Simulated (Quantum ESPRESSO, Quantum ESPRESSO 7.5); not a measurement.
# 1T-MnCl2, 1 layer: solver and mixing choices

Aim: which eigensolver and mixing brings 1T-MnCl2, 1 layer to self-consistency fastest, and whether the result stays the same.

Calculated with Quantum ESPRESSO 7.5; plane-wave DFT, PBE, PseudoDojo norm-conserving pseudopotentials.

**1. The starting structure**

The cell holds 3 atoms: 2 Cl and 1 Mn. Its edges and angles: a = 3.720 Å, b = 3.720 Å, c = 18.959 Å, α = 90.0°, β = 90.0°, γ = 120.0°. It derives from MnCl2. Vacuum lies along c.

**2. Ground state: david, local-TF mixing, beta 0.4, history 8**

The first run is the reference of the series.

Input file c0.in:

```
&control
  prefix = 'c0'
  outdir = './out'
  pseudo_dir = './pseudo'
  calculation = 'scf'
  tprnfor = .true.
/
&system
  ibrav = 0
  nat = 3
  ntyp = 2
  ecutwfc = 84
  ecutrho = 336
  occupations = 'smearing'
  smearing = 'fd'
  degauss = 0.004
  assume_isolated = 'esm'
  esm_bc = 'bc1'
  nspin = 2
  starting_magnetization(2) = 0.67
/
&electrons
  conv_thr = 1e-07
  mixing_beta = 0.4
  electron_maxstep = 80
  mixing_mode = 'local-TF'
  diagonalization = 'david'
  mixing_ndim = 8
/
ATOMIC_SPECIES
  Cl  35.4500  Cl.dojo-sr-pbe-0.4.1-standard.upf
  Mn  54.9380  Mn.dojo-sr-pbe-0.4.1-standard.upf
CELL_PARAMETERS angstrom
  3.72000000000000 0.00000000000000 0.00000000000000
  -1.86000000000000 3.22161450207811 0.00000000000000
  0.00000000000000 0.00000000000000 18.95873454046228
ATOMIC_POSITIONS crystal
  Cl  0.666666666667 0.333333333333 -0.051657839722
  Mn  0.000000000000 0.000000000000 0.000000000000
  Cl  0.333333333333 0.666666666667 0.051657839722
K_POINTS automatic
  6 6 1 0 0 0
```

Run with:

```sh
$ OMP_NUM_THREADS=1 mpirun -n 4 pw.x -nk 2 -in c0.in > c0.out
```

What it wrote:

```text
Program PWSCF v.7.5 starts
[citation notice left out]

     Parallel version (MPI & OpenMP), running on       4 processor cores
     Number of MPI processes:                 4
     Threads/MPI process:                     1

     MPI processes distributed on     1 nodes
[...]
Current dimensions of program PWSCF are:
     Max number of different atomic species (ntypx) = 10
     Max number of k-points (npk) =  40000
     Max angular momentum in pseudopotentials (lmaxx) =  4
     Message from routine setup:
     using ibrav=0 with symmetry is DISCOURAGED, use correct ibrav instead

     K-points division:     npool     =       2
     R & G space division:  proc/nbgrp/npool/nimage =       2
     Subspace diagonalization in iterative solution of the eigenvalue problem:
     a serial algorithm will be used

     Parallelization info
     --------------------
     sticks:   dense  smooth     PW     G-vecs:    dense   smooth      PW
     Min         573     573    156                79859    79859   11974
     Max         574     574    157                79872    79872   11993
     Sum        1147    1147    313               159731   159731   23967

     Using Slab Decomposition

     bravais-lattice index     =            0
     lattice parameter (alat)  =       7.0298  a.u.
     unit-cell volume          =    1533.2835 (a.u.)^3
     number of atoms/cell      =            3
     number of atomic types    =            2
     number of electrons       =        29.00
     number of Kohn-Sham states=           19
     kinetic-energy cutoff     =      84.0000  Ry
     charge density cutoff     =     336.0000  Ry
     scf convergence threshold =      1.0E-07
     mixing beta               =       0.4000
     number of iterations used =            8  local-TF  mixing
     Exchange-correlation= PBE
                           (   1   4   3   4   0   0   0)

     Effective Screening Medium Method
     =================================
     Boundary Conditions: Vacuum-Slab-Vacuum
     total charge in unit cell        =   0.0000
     grid points for fit at edges     =        4

     celldm(1)=   7.029781  celldm(2)=   0.000000  celldm(3)=   0.000000
     celldm(4)=   0.000000  celldm(5)=   0.000000  celldm(6)=   0.000000

     crystal axes: (cart. coord. in units of alat)
               a(1) = (   1.000000   0.000000   0.000000 )
               a(2) = (  -0.500000   0.866025   0.000000 )
               a(3) = (   0.000000   0.000000   5.096434 )

     reciprocal axes: (cart. coord. in units 2 pi/alat)
               b(1) = (  1.000000  0.577350 -0.000000 )
               b(2) = (  0.000000  1.154701  0.000000 )
               b(3) = (  0.000000 -0.000000  0.196216 )

     PseudoPot. # 1 for Cl read from file:
     ./pseudo/Cl.dojo-sr-pbe-0.4.1-standard.upf
     Pseudo is Norm-conserving + core correction, Zval =  7.0
     Generated using ONCVPSP code by D. R. Hamann
     Using radial grid of 1028 points,  6 beta functions with:
                l(1) =   0
                l(2) =   0
                l(3) =   1
                l(4) =   1
                l(5) =   2
                l(6) =   2

     PseudoPot. # 2 for Mn read from file:
     ./pseudo/Mn.dojo-sr-pbe-0.4.1-standard.upf
     Pseudo is Norm-conserving + core correction, Zval = 15.0
     Generated using ONCVPSP code by D. R. Hamann
     Using radial grid of 1464 points,  6 beta functions with:
                l(1) =   0
                l(2) =   0
                l(3) =   1
                l(4) =   1
                l(5) =   2
                l(6) =   2

     atomic species   valence    mass     pseudopotential
     Cl                7.00    35.45000     Cl( 1.00)
     Mn               15.00    54.93800     Mn( 1.00)

     Starting magnetic structure
     atomic species   magnetization
     Cl              0.000
     Mn              0.670

     12 Sym. Ops., with inversion, found

   Cartesian axes

     site n.     atom                  positions (alat units)
         1        Cl     tau(   1) = (   0.5000000   0.2886751  -0.2632708  )
         2        Mn     tau(   2) = (   0.0000000   0.0000000   0.0000000  )
         3        Cl     tau(   3) = (  -0.0000000   0.5773503   0.2632708  )

     number of k points=     7  Fermi-Dirac smearing, width (Ry)=  0.0040
                       cart. coord. in units 2pi/alat
        k(    1) = (   0.0000000   0.0000000   0.0000000), wk =   0.0277778
        k(    2) = (   0.0000000   0.1924501   0.0000000), wk =   0.1666667
        k(    3) = (   0.0000000   0.3849002   0.0000000), wk =   0.1666667
        k(    4) = (   0.0000000  -0.5773503   0.0000000), wk =   0.0833333
        k(    5) = (   0.1666667   0.2886751   0.0000000), wk =   0.1666667
        k(    6) = (   0.1666667   0.4811252   0.0000000), wk =   0.3333333
        k(    7) = (   0.3333333   0.5773503   0.0000000), wk =   0.0555556

     Dense  grid:   159731 G-vectors     FFT dimensions: (  45,  45, 216)

     Estimated max dynamical RAM per process >     152.23 MB

     Estimated total dynamical RAM >     530.92 MB
     Generating pointlists ...
     new r_m :   0.2617 (alat units)  1.8400 (a.u.) for type    1
     new r_m :   0.2617 (alat units)  1.8400 (a.u.) for type    2

     Initial potential from superposition of free atoms

     starting charge      28.9995, renormalised to      29.0000

     negative rho (up, down):  1.663E-05 1.013E-05
     Starting wfcs are   18 randomized atomic wfcs +    1 random wfcs

     total cpu time spent up to now is        1.8 secs

     per-process dynamical memory:    92.8 Mb

     Self-consistent Calculation

     iteration #  1     ecut=    84.00 Ry     beta= 0.40
     Davidson diagonalization with overlap
     ethr =  1.00E-02,  avg # of iterations = 11.8

     negative rho (up, down):  4.205E-05 4.195E-05

     total cpu time spent up to now is        6.7 secs

     total energy              =    -283.36234372 Ry
     estimated scf accuracy    <       0.84772150 Ry

     total magnetization       =     5.00 Bohr mag/cell
     absolute magnetization    =     5.00 Bohr mag/cell

     iteration #  2     ecut=    84.00 Ry     beta= 0.40
[...]
negative rho (up, down):  6.454E-08 6.784E-08

[...]
total energy              =    -283.51414326 Ry
     estimated scf accuracy    <       0.33063707 Ry

     total magnetization       =     5.00 Bohr mag/cell
     absolute magnetization    =     5.00 Bohr mag/cell

     iteration #  3     ecut=    84.00 Ry     beta= 0.40
[...]
total energy              =    -283.59154449 Ry
     estimated scf accuracy    <       0.00940224 Ry

     total magnetization       =     5.00 Bohr mag/cell
     absolute magnetization    =     5.00 Bohr mag/cell

     iteration # 11     ecut=    84.00 Ry     beta= 0.40
[...]
total energy              =    -283.59444210 Ry
     estimated scf accuracy    <       0.00022725 Ry

     total magnetization       =     5.00 Bohr mag/cell
     absolute magnetization    =     5.00 Bohr mag/cell

     iteration # 12     ecut=    84.00 Ry     beta= 0.40
[...]
c_bands:  2 eigenvalues not converged
[...]
negative rho (up, down):  4.758E-06 2.585E-05

[...]
total energy              =    -283.59253118 Ry
     estimated scf accuracy    <       0.00551221 Ry

     total magnetization       =     5.00 Bohr mag/cell
     absolute magnetization    =     5.00 Bohr mag/cell

     iteration # 13     ecut=    84.00 Ry     beta= 0.40
[...]
negative rho (up, down):  6.443E-05 1.040E-04

[...]
total energy              =    -283.59362799 Ry
     estimated scf accuracy    <       0.00051889 Ry

     total magnetization       =     5.00 Bohr mag/cell
     absolute magnetization    =     5.00 Bohr mag/cell

     iteration # 14     ecut=    84.00 Ry     beta= 0.40
[...]
negative rho (up, down):  1.955E-04 2.293E-04

[...]
total energy              =    -283.59334147 Ry
     estimated scf accuracy    <       0.00068077 Ry

     total magnetization       =     5.00 Bohr mag/cell
     absolute magnetization    =     5.00 Bohr mag/cell

     iteration # 15     ecut=    84.00 Ry     beta= 0.40
[...]
negative rho (up, down):  9.214E-05 1.136E-04

[...]
total energy              =    -283.59328524 Ry
     estimated scf accuracy    <       0.00012644 Ry

     total magnetization       =     5.00 Bohr mag/cell
     absolute magnetization    =     5.00 Bohr mag/cell

     iteration # 16     ecut=    84.00 Ry     beta= 0.40
[...]
negative rho (up, down):  6.288E-07 8.691E-07

[...]
total energy              =    -283.59330576 Ry
     estimated scf accuracy    <       0.00001616 Ry

     total magnetization       =     5.00 Bohr mag/cell
     absolute magnetization    =     5.00 Bohr mag/cell

     iteration # 17     ecut=    84.00 Ry     beta= 0.40
[...]
c_bands:  1 eigenvalues not converged
[...]
negative rho (up, down):  5.229E-05 6.373E-05

[...]
total energy              =    -283.59333040 Ry
     estimated scf accuracy    <       0.00005216 Ry

     total magnetization       =     5.00 Bohr mag/cell
     absolute magnetization    =     5.00 Bohr mag/cell

     iteration # 18     ecut=    84.00 Ry     beta= 0.40
[...]
c_bands:  1 eigenvalues not converged
[...]
negative rho (up, down):  6.854E-05 8.324E-05

[...]
total energy              =    -283.59332337 Ry
     estimated scf accuracy    <       0.00003387 Ry

     total magnetization       =     5.00 Bohr mag/cell
     absolute magnetization    =     5.00 Bohr mag/cell

     iteration # 19     ecut=    84.00 Ry     beta= 0.40
[...]
negative rho (up, down):  2.521E-05 3.048E-05

[...]
total energy              =    -283.59329639 Ry
     estimated scf accuracy    <       0.00001685 Ry

     total magnetization       =     5.00 Bohr mag/cell
     absolute magnetization    =     5.00 Bohr mag/cell

     iteration # 20     ecut=    84.00 Ry     beta= 0.40
[...]
negative rho (up, down):  1.293E-05 1.512E-05

[...]
total energy              =    -283.59329142 Ry
     estimated scf accuracy    <       0.00000303 Ry

     total magnetization       =     5.00 Bohr mag/cell
     absolute magnetization    =     5.00 Bohr mag/cell

     iteration # 21     ecut=    84.00 Ry     beta= 0.40
[...]
negative rho (up, down):  5.725E-06 7.937E-06

[...]
total energy              =    -283.59329225 Ry
     estimated scf accuracy    <       0.00000062 Ry

     total magnetization       =     5.00 Bohr mag/cell
     absolute magnetization    =     5.00 Bohr mag/cell

     iteration # 22     ecut=    84.00 Ry     beta= 0.40
[...]
Magnetic moment per site  (integrated on atomic sphere of radius R)
     atom   1 (R=0.262)  charge=  5.2414  magn=  0.1487
     atom   2 (R=0.262)  charge= 12.9162  magn=  4.1657
     atom   3 (R=0.262)  charge=  5.2414  magn=  0.1487

[...]
End of self-consistent calculation

 ------ SPIN UP ------------

          k = 0.0000 0.0000 0.0000 ( 19887 PWs)   bands (ev):

   -86.4217 -55.4265 -55.3240 -55.3240 -22.6209 -20.6800 -11.4520 -11.4520
   -11.0227  -8.4781  -8.4781  -8.2535  -8.0965  -8.0965  -7.0932  -5.1250
    -5.1250  -1.6122  -0.6246

          k = 0.0000 0.1925 0.0000 ( 19948 PWs)   bands (ev):

   -86.4216 -55.4262 -55.3260 -55.3245 -22.4272 -20.7481 -11.5620 -11.3133
   -10.9809  -9.4748  -9.1019  -8.1909  -7.6934  -7.5336  -7.1238  -5.6702
    -5.2609  -0.8402  -0.3357

          k = 0.0000 0.3849 0.0000 ( 19952 PWs)   bands (ev):

   -86.4214 -55.4257 -55.3300 -55.3254 -21.9483 -20.9507 -12.0247 -11.1523
   -10.9351  -9.8109  -9.7081  -8.3153  -7.6897  -7.5663  -7.3479  -5.9995
    -5.2742  -0.3901   0.3108

          k = 0.0000-0.5774 0.0000 ( 20020 PWs)   bands (ev):

   -86.4213 -55.4255 -55.3320 -55.3259 -21.5526 -21.1927 -12.4916 -11.0473
   -10.4298 -10.3960  -9.4909  -8.4578  -7.9446  -7.8243  -7.5638  -5.7894
    -5.1986  -0.3840   0.4945

          k = 0.1667 0.2887 0.0000 ( 19912 PWs)   bands (ev):

   -86.4215 -55.4258 -55.3286 -55.3256 -22.0909 -20.8787 -11.6037 -11.3463
   -11.1386  -9.8356  -9.6371  -8.0295  -7.8115  -7.4251  -7.1581  -5.9585
    -5.5157   0.1346   0.2337

          k = 0.1667 0.4811 0.0000 ( 19922 PWs)   bands (ev):

   -86.4213 -55.4255 -55.3310 -55.3270 -21.6200 -21.1162 -12.1909 -11.3531
   -11.0673  -9.9353  -9.4580  -8.5515  -7.9146  -7.6622  -7.3217  -5.8221
    -5.5194   0.2056   1.0599

[...]
the Fermi energy is    -4.5436 ev

!    total energy              =    -283.59328490 Ry
     estimated scf accuracy    <       0.00000007 Ry
     smearing contrib. (-TS)   =      -0.00000024 Ry
     internal energy E=F+TS    =    -283.59328466 Ry

     The total energy is F=E-TS. E is the sum of the following terms:
     one-electron contribution =     313.93489735 Ry
     hartree contribution      =    -159.28590841 Ry
     xc contribution           =     -55.01388010 Ry
     ewald contribution        =    -383.22839350 Ry

     total magnetization       =     5.00 Bohr mag/cell
     absolute magnetization    =     5.00 Bohr mag/cell

     convergence has been achieved in  22 iterations

     Forces acting on atoms (cartesian axes, Ry/au):

     atom    1 type  1   force =    -0.00000000   -0.00000000   -0.12776800
     atom    2 type  2   force =     0.00000000   -0.00000000    0.00000000
     atom    3 type  1   force =     0.00000000    0.00000000    0.12776800

     Total force =     0.180691     Total SCF correction =     0.000603

[...]
=------------------------------------------------------------------------------=
   JOB DONE.
=------------------------------------------------------------------------------=
[...]
```

The job ended after 2.2 min (4 MPI ranks of Intel Xeon Platinum 8259CL at 2.50GHz (Skylake/Cascade Lake), shared host; peak memory 0.7 GiB).

This step gave:

| Item | Value |
| --- | --- |
| free energy | -3858.4832 eV |
| Fermi energy | -4.544 eV |
| magnetization | 5 μB |
| absolute magnetization | 5 μB |
| site moments | 0.1487, 4.166, 0.1487 μB |
| vacuum line at the lower end of the cell, over the Fermi level | 4.544 eV |
| vacuum line at the upper end of the cell, over the Fermi level | 4.544 eV |

Electrostatic potential energy of an electron; zero at the Fermi level. Potential energy, planar mean against z:

```csv
z (Å),"potential energy, planar mean (eV)"
-9,4.54
-8,4.54
-7,4.54
-6,4.54
-5,4.54
-4,4.54
-3,4.49
-2,3.16
-1,-12.0
0,-15.8
1,-12.0
2,3.16
3,4.49
4,4.54
5,4.54
6,4.54
7,4.54
8,4.54
9,4.54
```

The program's own clock; routines nest. Time by routine:

```csv
routine,wall time (s),calls
PWSCF,130.5,1
electrons,128,1
c_bands,93.53,22
cegterg,87.3,155
h_psi,77.15,1432
vloc_psi,70.61,1432
fftw,69.8,29362
mix_rho,18.48,22
sum_band,10.21,22
ffts,8.81,2453
v_of_rho,5.25,23
calbec,3.59,1460
h_psi:calbec,3.47,1432
add_vuspsi,2.74,1432
```

The vacuum levels are read from the outermost 0.7 Å of the cell on either side.

The run needed 22 iterations to bring the estimated error under 1e-07 Ry; the largest force on any atom, held or free, is 3.29 eV/Å, so this geometry is far from relaxed and its levels are not those of the real material. The cell keeps a moment of 5.0 μB.

Inside the slab this potential holds the local part of the pseudopotentials, which can be repulsive at the nuclei; only its value in the vacuum has a meaning of its own.

(Part 1 of 5 ends here.)

[Logs are printed without paths, hosts, clocks, repeated set-up lines and the standing remarks that a program may print on its own settings, such as how far it seeks lower states.]

[Hosts, paths, dates, database ids (printed as entryN), source tags and the programs' standing remarks are cut or masked in the printed files.]

[Maps of the electrostatic potential energy from the unnamed code leave out the sawtooth potential of an applied field or a dipole correction, so their vacuum need not be flat; planar profiles and work functions include it.]
